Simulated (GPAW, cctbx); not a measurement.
# How far are the atoms of KZnF3 from free atoms?

Aim: compute the bonding part of the density of KZnF3, find which reflections carry it, and see how it biases an ordinary refinement.

The structure was built from the perovskite structure type, with a starting volume within about 10 % of a database entry's, and then relaxed; it need not be the stable form. All numbers below are calculated.

## Step 1: Find the equilibrium geometry

The density hangs on the geometry, so cell and atoms are relaxed first, with the symmetry held. The cutoff is set higher than for the density because stress converges slowly with plane waves.

Settings: GPAW 26.7.0, PBE, 900 eV, 4×4×4 k-points, Fermi–Dirac width 0.05 eV, BFGS to 0.03 eV/Å.

```text
cell
1.0
     4.132370920    0.000000000    0.000000000
     0.000000000    4.132370920    0.000000000
     0.000000000    0.000000000    4.132370920
K Zn F
1 1 3
Direct
0.000000000 0.000000000 0.000000000
0.500000000 0.500000000 0.500000000
0.000000000 0.500000000 0.500000000
0.500000000 0.000000000 0.500000000
0.500000000 0.500000000 0.000000000
```

```console
$ OMP_NUM_THREADS=1 mpirun -n 4 gpaw python run.py > gpaw.log
```

```text
BFGS:    0      -20.641524        0.135606
BFGS:    1      -20.640651        0.128957
BFGS:    2      -20.634740        0.014318
cell  4.0998 4.0998 4.0998  90.00 90.00 90.00
volume 68.913 A^3, largest force 0.000 eV/A, largest stress 0.17 GPa
```

After 2 steps the volume has changed by -2.3 % and the energy by +0.007 eV; the largest stress left is 0.17 GPa. It took 23 s on 4 cores of Arm Neoverse V1 (shared host), peak memory 0.81 GiB.

Relaxed structure: Pm-3m (no. 221), a = 4.0998 Å, b = 4.0998 Å, c = 4.0998 Å, α = 90.00°, β = 90.00°, γ = 90.00°.

| atom | mult. | x | y | z |
| --- | --- | --- | --- | --- |
| Zn1 | 1 | 1/2 | 1/2 | 1/2 |
| K1 | 1 | 0 | 0 | 0 |
| F1 | 3 | 0 | 1/2 | 1/2 |

## Step 2: The all-electron density

X-rays see the whole electron density, so the PAW density is rebuilt with its core regions. Subtracting spherical free atoms from the same code cancels the cores and leaves the deformation density Δρ, the part due to bonding.

Settings: PBE, 550 eV, 5×5×5 k-points, Fermi–Dirac width 0.05 eV; primitive cell of 5 atoms.

```console
$ OMP_NUM_THREADS=1 mpirun -n 4 gpaw python run.py > gpaw.log
```

```text
|iter:   1|       0s |  -21.876742 | -0.11 |       |
|iter:   2|       0s |  -21.503284 | -1.38 | -1.16 |
|iter:   3|       1s |  -20.359472 | -0.46 | -1.21 |
...
|iter:   9|       3s |  -20.356836c| -6.55 | -4.50c|
|iter:  10|       3s |  -20.356836c| -7.08 | -5.15c|
|iter:  11|       4s |  -20.356836c| -7.85c| -5.99c|
```

```text
grid (48, 48, 48)  electrons 76.000  moved by bonding 1.087 e
deformation density beyond 0.5 A of the nuclei: max 0.160, min -0.104 e/A^3
atom        x       y       z   Voronoi charge  moment
Zn1    0.5000  0.5000  0.5000      0.459       0.00
K 2    0.0000  0.0000  0.0000      0.175       0.00
F 3    0.0000  0.5000  0.5000     -0.211       0.00
F 4    0.5000  0.0000  0.5000     -0.211       0.00
F 5    0.5000  0.5000  0.0000     -0.211       0.00
mean inner potential of superposed free atoms 13.962 V
total magnetic moment 0.000 muB
```

Deformation density in a plane through the shortest contact of the Zn atom at the origin, in 0.01 e/Å³ (clipped at ±99); x from -1.6 to 3.6 Å, y from 2.4 down to -2.4 Å:

```text
 -1   0   3  12   .   .  13   4   0  -1  -2  -2  -1   0   4  12
 -1   0   5  15   .   .  14   5   0  -1  -2  -2  -1   1   6  12
 -1  -1   2   9   2  -1  10   3  -1  -1  -1  -1  -1   0   3  11
 -1  -2  -2   1   4   4   1  -2  -2  -1   0   0  -1  -2  -1   2
  3  -1  -5  -8  -8  -8  -8  -5  -1   3   5   5   3  -2  -6  -9
 11   3  -6  -8   .   .  -7  -8   2  11   .   .  10   1  -9  -6
 -7   6  -7   0   .   .   5  -8   4   2   .   .   7   3  -8  12
 11   3  -6  -8   .   .  -7  -8   2  11   .   .  10   1  -9  -6
  3  -1  -5  -8  -8  -8  -8  -5  -1   3   5   5   3  -2  -6  -9
 -1  -2  -2   1   4   4   1  -2  -2  -1   0   0  -1  -2  -1   2
 -1  -1   2   9   2  -1  10   3  -1  -1  -1  -1  -1   0   3  11
 -1   0   5  15   .   .  14   5   0  -1  -2  -2  -1   1   6  12
 -1   0   3  12   .   .  13   4   0  -1  -2  -2  -1   0   4  12
```

Atoms in or within 0.15 Å of the plane: Zn (0.0, 0.0), F (2.0, 0.0), F (0.0, 2.0), F (0.0, -2.0) Å. Dots mark points within about 0.45 Å of a nucleus; large values next to them are atomic features.

F gains most (-0.21 e) and Zn loses most (+0.46 e); F is the most electronegative element, but the order of the others doesn't follow electronegativity. Such charges fall far short of formal ones, since overlapping free atoms already put density on their neighbours. Along the shortest contact from the Zn atom at the map's origin, Zn–F at 2.05 Å, Δρ is -0.01 e/Å³ at the midpoint and highest, +0.11, 1.42 Å from Zn (points within 0.5 Å of a nucleus left out): little sits at the middle, as in a polar contact, whose build-up shifts to the more electronegative atom. At the midpoints of other shortest contacts it is -0.01 (K–F, 2.90 Å) and -0.03 (F–F, 2.90 Å) e/Å³. Point values carry grid noise of about 0.01 e/Å³. The run needed 11 iterations, 8.7 s.

## Step 3: Structure factors

The Fourier components of Δρ, added to those of the free atoms, give the static X-ray structure factors; the Mott–Bethe relation turns them into the Fourier components V of the potential that fast electrons feel.

```text
static structure factors of the conventional cell: F in electrons, V (Mott-Bethe) in volts
   h  k  l      d  |F| table  |F| free   |F| DFT   change   |V| free  |V| DFT  change %
   0  1  0  4.0998    19.068    19.032    19.036    0.004     1.083    1.078     -0.5
   0  1  1  2.8990    32.664    32.676    32.312   -0.364     4.094    4.298      5.0
   1  1  1  2.3670     9.056     9.019     9.667    0.648     2.602    2.360     -9.3
   0  2  0  2.0499    53.000    52.766    53.281    0.515     6.494    6.350     -2.2
   0  2  1  1.8335    15.505    15.321    15.503    0.182     1.046    1.005     -3.9
   1  2  1  1.6737    26.709    26.609    26.661    0.051     2.495    2.486     -0.4
   0  2  2  1.4495    42.459    42.323    42.460    0.137     4.706    4.687     -0.4
   1  2  2  1.3666    13.040    12.916    13.018    0.102     0.880    0.867     -1.4
   0  3  0  1.3666    13.040    12.916    13.019    0.103     0.880    0.867     -1.5
   0  3  1  1.2965    23.227    23.165    23.237    0.072     1.882    1.874     -0.4
   1  3  1  1.2361     2.852     2.943     2.827   -0.115     1.327    1.339      0.9
   2  2  2  1.1835    36.048    36.020    36.039    0.019     3.725    3.723     -0.0
   0  3  2  1.1371    11.056    11.003    11.056    0.054     0.774    0.769     -0.6
   1  3  2  1.0957    20.855    20.817    20.860    0.042     1.532    1.528     -0.2
```

The largest X-ray change is +0.65 e on 111, 7.2 % of |F|. For electrons V goes as (Z − F)/g², and among components above 0.1 V the largest relative change is this: |V| of 111 moves by -9.3 % (2.60 to 2.36 V) against +7.2 % in |F|. The tabulated Hartree–Fock atoms differ from the free DFT atoms by up to 0.23 e, so the choice of reference atom matters too.

## Step 4: How cheap can the run be?

Cutoff and k-mesh: one is changed at a time, to find what the result needs.

```csv
run,ΔF 111 (e),ΔF 020 (e),ΔF 011 (e),q(F) (e),moved (e),time
550 eV 5×5×5,+0.648,+0.515,-0.364,-0.211,1.087,8.7 s
250 eV 5×5×5,+0.281,+0.069,-0.291,-0.193,2.140,5.5 s
350 eV 5×5×5,+0.602,+0.457,-0.357,-0.207,1.198,6.7 s
750 eV 5×5×5,+0.650,+0.517,-0.365,-0.212,1.083,11 s
550 eV 2×2×2,+0.651,+0.517,-0.366,-0.212,1.090,7.1 s
550 eV 3×3×3,+0.648,+0.515,-0.365,-0.211,1.088,7 s
```

Within 0.01 e of the base on all three: 550 eV 3×3×3, 550 eV 2×2×2 and 750 eV 5×5×5. The largest error, 0.446 e, comes with 250 eV 5×5×5. The moved charge is off by up to 97 % among these runs. Times are from shared hosts.

## Step 5: Refining ordinary atoms against data with bonding

Routine crystallography fits spherical atoms. To see the bias, intensities are simulated from tabulated atoms plus the DFT change ΔF, so that bonding alone can misfit (4552 reflections of the full sphere, merged to the counts below, to 0.4 Å, 0.5 % proportional noise plus counting noise, assumed isotropic U as listed, Δρ smeared by the mean U) and refined with cctbx over different ranges.

```csv
range,data,R1,GooF,U Zn1 (true 0.0048),U K1 (true 0.0056),U F1 (true 0.0069),largest shift (Å),"Δρ max, min (e/Å³)"
all data,152,0.0041,2.11,0.0048,0.0056,0.0069,0.0000,"0.25, -0.17"
"low resolution, d > 0.84",23,0.0048,4.86,0.0048,0.0058,0.0067,0.0000,"0.12, -0.08"
"high order, d < 0.75",120,0.0033,1.06,0.0048,0.0056,0.0068,0.0000,"0.11, -0.21"
"occupancies free, d > 0.7",38,0.0036,2.69,0.0048,0.0057,0.0081,0.0000,"0.05, -0.11"
```

With all data GooF is 2.11, so the misfit of spherical atoms stands above the noise; the top residual peak lies 0.00 Å from F and 2.05 Å from Zn, on the atom. No U is off by more than 3 s.u. at low resolution. Symmetry fixes every coordinate, so the shifts are zero by construction. With Zn1 held at 1 and the scale free, the other occupancies refine to K1 1.000(0.003) and F1 1.027(0.004), on sites that are all full: they absorb part of the misfit, and only ratios to the fixed site mean anything.

## Step 6: Answer

Bonding moves 1.09 e in the primitive cell of KZnF3 and changes the structure factors of the conventional cell in the table above by at most 0.65 e (111, 7.2 %). The shortest bond, Zn–F, has Δρ = -0.01 e/Å³ at its midpoint, low for a shared bond; with the charge transfer this is a polar contact. Within 0.01 e of the base on all three: 550 eV 3×3×3, 550 eV 2×2×2 and 750 eV 5×5×5. The largest error, 0.446 e, comes with 250 eV 5×5×5. The moved charge is off by up to 97 % among these runs. With all data GooF is 2.11, so the misfit of spherical atoms stands above the noise. Limits: static density, frozen cores, no spin–orbit coupling.

[Outputs are excerpts: Python notices, other lines and further rows are left out; steps that failed or that the build refused (PBEsol, TPSS) are not shown.]

[Logs are printed without paths, hosts, clocks, repeated set-up lines and the standing remarks that a program may print on its own settings, such as how far it seeks lower states.]
